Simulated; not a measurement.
# Simulated STM of H-type MoTe2, 2 layers, 3R stacking, part 3 of 3

Wanted: filled- and empty-state images of H-type MoTe2, 2 layers, 3R stacking.

Plane-wave DFT, r2SCAN-D4, built-in PAW (the session's first sound run).

So far. Step 2 (Relaxing the slab): The lattice constant a goes from 3.550 to 3.548 Å. Step 3 (Band densities for the images): Over the biases and setpoints the corrugation runs from 0.012 to 0.93 Å.

**4. A changed input**

Level of this step: plane-wave DFT, r2SCAN-D4, built-in PAW; Tersoff-Hamann images.

A run with a changed input: it repeats the earlier run that gave the images with kpoints.mp_grid.grid from [18, 18, 1] to [5, 5, 1]; its output block differs too.

input.yaml

```yaml
crystal:
  lattice:
    - [3.547991312, 0.0, 0.0]
    - [-1.773995656, 3.0726506086, 0.0]
    - [0.0, 0.0, 27.7370638607]
  atoms:
    - { symbol: Te, position: [0.3333333333, 0.6666666667, 0.3064491628] }
    - { symbol: Mo, position: [0.0, 0.0, 0.3710443602] }
    - { symbol: Te, position: [0.3333333333, 0.6666666667, 0.4355813158] }
    - { symbol: Te, position: [0.6666666667, 0.3333333333, 0.5644059047] }
    - { symbol: Mo, position: [0.3333333333, 0.6666666667, 0.6290064812] }
    - { symbol: Te, position: [0.6666666667, 0.3333333333, 0.6935508372] }
kpoints:
  mp_grid: { grid: [5, 5, 1] }
hamiltonian:
  xc: r2scan
  dispersion: d4
scf:
  occupations: { method: fermi_dirac, width: 0.05 }
  convergence: { dr2_threshold: 1.0e-09 }
  n_extra_bands: 13
efield:
  axis: 3
  dipole_correction: true
  ramp_position: 0.97
  ramp_width: 0.06
output:
  band_densities: [{ e_range: [-2.0, 0] }, { e_range: [0, 2.0] }]
  write_potential: true
  write_density: true
  volumetric_format: npy
```

Started as:

```
dft run input.yaml --threads 4 --pin off --max-ram 6144MiB --backend cpu --events-out ev --progress --plain --runs-dir out
```

Numbers of over 12 decimals in the logs are rounded to 6 here.

Output:

```text
[...]
Crystal: 6 atoms, lattice volume = 302.382 Å³
Basis set: ecut = 500 eV, 7733 PW (Γ), exchange–correlation on 108×108×864 points (64 copies of the dense FFT grid, shifted against one another)
Bands: 59, of which v1, the nominal top of the filled ones, is band 46 counted from 1 (45 counted from 0)
Symmetry: 6 space group operations
[...]
k-points: 5 of 25 (time reversal used)
[...]
SCF iter   1: F=—  HF=-37917.079396 eV  |F-HF|=—  |Δ(HF+E_count)|=         —  Δρ=5.78e-3  dr2=2.34e-1  dr2_τ=3.85e-2  ethr=1.77e-3  p=0.002 e·Å  D=1.10e-3 V/Å  ΔV_dip=-0.03 eV  dr2_dipole=4.99e-9  V_vac-E_F(+/−)=4.30/4.33 eV  ⟨swp⟩=10.2  Hψ=1349  notcnv=0  defer=1
[...]
SCF iter  13: F=-37917.134558 eV  HF=-37917.134558 eV  |F-HF|=2.84e-10  |Δ(HF+E_count)|=  1.38e-10  Δρ=1.85e-7  dr2=3.56e-10  dr2_τ=1.81e-11  ethr=1.00e-12  p=0.003 e·Å  D=1.87e-3 V/Å  ΔV_dip=-0.05 eV  dr2_dipole=4.27e-13  V_vac-E_F(+/−)=4.43/4.48 eV  ⟨swp⟩=2.6  Hψ=713  notcnv=0
SCF 1 converged in 13 iterations: F = -37917.134558 eV  dr2 = 3.56e-10
[...]
SCF converged after 13 iterations
[...]
Free energy (F): -37917.134558 eV
[...]
Internal energy: -37917.134557 eV  (E = F + TS)
E sigma→0 (E₀):  -37917.134557 eV
Entropy (-TS):   -0.000002 eV (-0.000 meV/atom)
Fermi energy:    4.096335 eV
Dipole field:    D = 0.001872 V/Å  (p = 0.003128 e·Å, saw-weighted, corrected)
Work function:   Φ+ = 4.4260 eV   Φ− = 4.4779 eV
[...]
--- Band table (eV; the first three rows and the last of 5) ---
  k-point 0: bands = [... 42 lower, 2.5303, 2.5303, 2.9320, 3.5295, 6.6477, 6.6477, 6.7350, 6.7350, ... 9 higher]
  k-point 1: bands = [... 42 lower, 2.2828, 2.6724, 2.8186, 3.0783, 5.3223, 5.5359, 5.7961, 6.0064, ... 9 higher]
  k-point 2: bands = [... 42 lower, 2.5227, 2.6428, 2.8665, 2.9576, 5.0720, 5.1342, 5.1427, 5.3448, ... 9 higher]
  k-point 4: bands = [... 42 lower, 1.6706, 1.8078, 3.2966, 3.3633, 4.8686, 4.9177, 5.6653, 5.8011, ... 9 higher]
--- Band densities, each state counted as filled ---
  window                                       electrons  max residual (eV)  cut levels
  e_range: [-2, 0]                              7.760000             2.0e-6           0
  e_range: [0, 2]                              10.080000             2.1e-4           0
```

It took 5.5 s on 4 threads of Intel Xeon 6975P-C (Granite Rapids), shared host; peak memory 1.2 GiB.

| quantity | this run | earlier run | difference |
| --- | --- | --- | --- |
| dipole along the normal (e·Å) | 0.003128 | 0.003092 | 3.6e-5 |
| decay constant at -2 V (Å⁻¹) | 1.300 | 1.286 | 0.014 |
| corrugation at -2 V, setpoint from 3 Å (Å) | 0.4686 | 0.4567 | 0.012 |
| decay constant at +2 V (Å⁻¹) | 1.012 | 1.024 | -0.012 |
| corrugation at +2 V, setpoint from 3 Å (Å) | 0.1460 | 0.1413 | 0.0048 |

What moves beyond 0.01 in its unit (for the dipole 0.5 % and 5e-5 e·Å, for corrugations under 0.1 Å a tenth of their size): decay constant at -2 V (+0.014 Å⁻¹), decay constant at +2 V (-0.0123 Å⁻¹) and corrugation at -2 V, setpoint from 3 Å (+0.0119 Å).

The change shows in the results, which are not taken further.

**5. Varying the input**

This step: plane-wave DFT, r2SCAN-D4, built-in PAW; Tersoff-Hamann images, but for the change named below.

Another changed input: it repeats the earlier run that gave the images with scf.occupations.method from fermi_dirac to gaussian, scf.occupations.width from 0.05 to 0.025, scf.algorithm to direct_min and hamiltonian.xc from r2scan to pbe; its output block differs too.

Changes to input.yaml since step 4:

```diff
@@ -13,10 +13,11 @@
 kpoints:
-  mp_grid: { grid: [5, 5, 1] }
+  mp_grid: { grid: [18, 18, 1] }
 hamiltonian:
-  xc: r2scan
+  xc: pbe
   dispersion: d4
 scf:
-  occupations: { method: fermi_dirac, width: 0.05 }
+  occupations: { method: gaussian, width: 0.025 }
   convergence: { dr2_threshold: 1.0e-09 }
   n_extra_bands: 13
+  algorithm: direct_min
 efield:
```

Output:

```text
[...]
Crystal: 6 atoms, lattice volume = 302.382 Å³
Basis set: ecut = 420 eV, 5823 PW (Γ)
Bands: 59, of which v1, the nominal top of the filled ones, is band 46 counted from 1 (45 counted from 0)
Symmetry: 6 space group operations
[...]
k-points: 37 of 324 (time reversal used)
[...]
SCF iter   1: F=—  HF=-37836.339810 eV  |F-HF|=—  |Δ(HF+E_count)|=         —  Δρ=3.34e-3  dr2=7.92e-2  ethr=1.77e-3  p=0.002 e·Å  D=1.10e-3 V/Å  ΔV_dip=-0.03 eV  dr2_dipole=1.22e-6  V_vac-E_F(+/−)=4.32/4.35 eV  ⟨swp⟩=15.4  Hψ=9856  notcnv=1
[...]
SCF iter  11: F=-37836.350232 eV  HF=-37836.350232 eV  |F-HF|=2.91e-11  |Δ(HF+E_count)|=    0.00e0  Δρ=2.41e-9  dr2=1.43e-14  ethr=1.33e-12 (applied; sched 1.00e-12)  p=0.003 e·Å  D=1.79e-3 V/Å  ΔV_dip=-0.05 eV  dr2_dipole=8.38e-16  V_vac-E_F(+/−)=4.33/4.38 eV  ⟨swp⟩=2.0  Hψ=3885  notcnv=0
SCF 1 converged in 11 iterations: F = -37836.350232 eV  dr2 = 1.43e-14
[...]
SCF converged after 11 iterations
Stability not checked: this state was not tested for a lower state beside it, because a direct minimisation reached the state, and no test of it is asked (direct_minimisation; see scf.lower_state_search)
Free energy (F): -37836.350232 eV
[...]
Internal energy: -37836.350232 eV  (E = F + TS)
E sigma→0 (E₀):  -37836.350232 eV
Fermi energy:    4.170469 eV
Dipole field:    D = 0.001787 V/Å  (p = 0.002986 e·Å, saw-weighted, corrected)
Work function:   Φ+ = 4.3290 eV   Φ− = 4.3786 eV
[...]
--- Band table (eV; the first three rows and the last of 37) ---
  k-point 0: bands = [... 42 lower, 2.7463, 2.7463, 3.0747, 3.6700, 6.6543, 6.6543, 6.7379, 6.7379, ... 9 higher]
  k-point 1: bands = [... 42 lower, 2.7290, 2.8623, 3.0859, 3.6607, 6.4686, 6.5471, 6.6827, 6.7109, ... 9 higher]
  k-point 2: bands = [... 42 lower, 2.7148, 2.9783, 3.0961, 3.5994, 6.0907, 6.1307, 6.1675, 6.2822, ... 9 higher]
  k-point 36: bands = [... 42 lower, 1.8707, 1.9482, 3.5932, 3.6484, 4.6714, 4.7143, 5.5011, 5.5283, ... 9 higher]
--- Band densities, each state counted as filled ---
  window                                       electrons  max residual (eV)  cut levels
  e_range: [-2, 0]                              8.993827             2.8e-7           0
  e_range: [0, 2]                               9.913580             4.5e-4           0
```

The job ended after 45 s (4 threads; peak memory 1.6 GiB).

This step gave:

| Property | Result |
| --- | --- |
| gap on the k-mesh | 1.001 eV |
| dipole along the normal | 0.002986 e·Å |
| decay constant at -2 V | 1.247 Å⁻¹ |
| decay constant at +2 V | 0.9690 Å⁻¹ |
| step between the vacuum levels | -0.04956 eV |
| ionisation energy, upper face | 4.829 eV |
| electron affinity, upper face | 3.828 eV |
| ionisation energy, lower face | 4.879 eV |

Tip height over the top atom over a1 and a2. Constant current at the density 3.410e-04 e/Å^3, sample bias -2 V.

Ten even steps from '0' (2.68 Å) to '9' (3.20 Å):
```
333444455555555554444333
333444444444444444443333
444333333333333333344444
444333322222223333444444
444332221111222334445555
544332110001123344555555
554322100001223455666666
654321000001234566677766
654321000012345667777776
654321000123456778888877
654321111234567788888877
654322122345678889998887
654322223456788999999887
654332334567889999999887
654333345677899999999877
654333456678899999998876
544334456788999999998876
544344566788999999988766
444444567788999999887765
443445567788899988877655
433445567788888888776554
333445566777888777665544
333445566677777766655443
333444556666666665544433
```
Columns: a1 from 0 to 0.958; rows upwards: a2 from 0 to 0.958.

Tip height over the top atom over a1 and a2. Constant current at the density 8.488e-04 e/Å^3, sample bias +2 V.

Ten even steps from '_' (2.94 Å) to '@' (3.05 Å):
```
@@@@@@%%%%##**++====--------====++**##%%%%@@@@@@
@@@@%%%%##**++====--::::::--====++**##%%%%@@@@@@
@@%%%%##**++==----::::::::----==++**##%%%%@@@@@@
%%%%##**++==--::::......::::--==++**##%%%%@@@@@@
%%##**++==--::............::--==++**##%%%%%%%%%%
##**++==--::....______....::--==++**####%%%%%%##
**++==--::....________....::--==++**############
++====--::..__________..::--====++******##******
====--::....________....::--====++++********++++
==--::::....______....::::--======++++++++++====
----::::............::::----====================
----::::::......::::::--------==============----
--------::::::::--------------------------------
======----------========--------::::::--------==
==========================----::::::::----======
++++++++++++++++++++======--::::::::::--======++
******************++++====--::::::::--====++++**
################****++====--::::::--====++****##
%%%%%%%%%%%%####****++====--------====++****####
%%%%%%%%%%%%%%####**++====------====++**####%%%%
@@@@@@@@@@%%%%##****++====----====++****##%%%%@@
@@@@@@@@@@%%%%##**++====------====++**##%%%%@@@@
@@@@@@@@@@%%####**++====----====++**####%%@@@@@@
@@@@@@@@%%%%##**++====------====++**##%%%%@@@@@@
```
Columns: a1 from 0 to 0.958; rows upwards: a2 from 0 to 0.958.

| quantity | this run | earlier run | difference |
| --- | --- | --- | --- |
| dipole along the normal (e·Å) | 0.002986 | 0.003092 | -1.1e-4 |
| decay constant at -2 V (Å⁻¹) | 1.247 | 1.286 | -0.039 |
| corrugation at -2 V, setpoint from 3 Å (Å) | 0.5219 | 0.4567 | 0.065 |
| decay constant at +2 V (Å⁻¹) | 0.9690 | 1.024 | -0.055 |
| corrugation at +2 V, setpoint from 3 Å (Å) | 0.1096 | 0.1413 | -0.032 |

What moves beyond 0.01 in its unit (for the dipole 0.5 % and 5e-5 e·Å, for corrugations under 0.1 Å a tenth of their size): corrugation at -2 V, setpoint from 3 Å (+0.0652 Å), decay constant at +2 V (-0.0551 Å⁻¹), decay constant at -2 V (-0.0393 Å⁻¹), corrugation at +2 V, setpoint from 3 Å (-0.0316 Å) and dipole along the normal (-0.000106 e·Å).

**6. What came out**

```
filled states, sample bias -0.8 V, setpoint the mean density at 3 Å : corrugation 0.93 Å, highest 2.0 Å off the nearest upper atom (Te)
filled states, sample bias -0.8 V, setpoint the mean density at 5 Å : corrugation 0.20 Å, highest 2.0 Å off the nearest upper atom (Te)
filled states, sample bias -2 V, setpoint the mean density at 3 Å   : corrugation 0.46 Å, highest over Te
filled states, sample bias -2 V, setpoint the mean density at 5 Å   : corrugation 0.085 Å, highest over Te
filled states, sample bias -3 V, setpoint the mean density at 3 Å   : corrugation 0.57 Å, highest over Te
filled states, sample bias -3 V, setpoint the mean density at 5 Å   : corrugation 0.12 Å, highest over Te
empty states, sample bias +0.8 V, setpoint the mean density at 3 Å  : corrugation 0.080 Å, highest 2.0 Å off the nearest upper atom (Te)
empty states, sample bias +0.8 V, setpoint the mean density at 5 Å  : corrugation 0.027 Å, highest 2.0 Å off the nearest upper atom (Te)
empty states, sample bias +2 V, setpoint the mean density at 3 Å    : corrugation 0.14 Å, highest 2.0 Å off the nearest upper atom (Te)
empty states, sample bias +2 V, setpoint the mean density at 5 Å    : corrugation 0.039 Å, highest 2.0 Å off the nearest upper atom (Te)
empty states, sample bias +3 V, setpoint the mean density at 3 Å    : corrugation 0.081 Å, highest 2.0 Å off the nearest upper atom (Te)
empty states, sample bias +3 V, setpoint the mean density at 5 Å    : corrugation 0.012 Å, highest 2.0 Å off the nearest upper atom (Te)
```

**Reading.** The bright spots lie over a site between the upper atoms or, by bias and height, over Te in the filled states and over a site between the upper atoms in the empty states, with corrugations from 0.012 to 0.93 Å. Between 3 and 5 Å the density falls as exp(−2κz) with κ from 0.99 to 1.34 Å⁻¹, so the current drops by a factor of 7.2 to 15 per ångström. Biases count from the Fermi level of the run, which lies in the gap, so windows that don't reach a band edge give no image. The Tersoff-Hamann model takes an s-wave tip and leaves out forces between tip and sample. Spin-orbit coupling is left out, which matters for the bands of elements this heavy.

[Logs are printed without paths, hosts, clocks, repeated set-up lines and the standing remarks that a program may print on its own settings, such as how far it seeks lower states.]

[Hosts, paths, dates, database ids (printed as entryN), source tags and the programs' standing remarks are cut or masked in the printed files.]
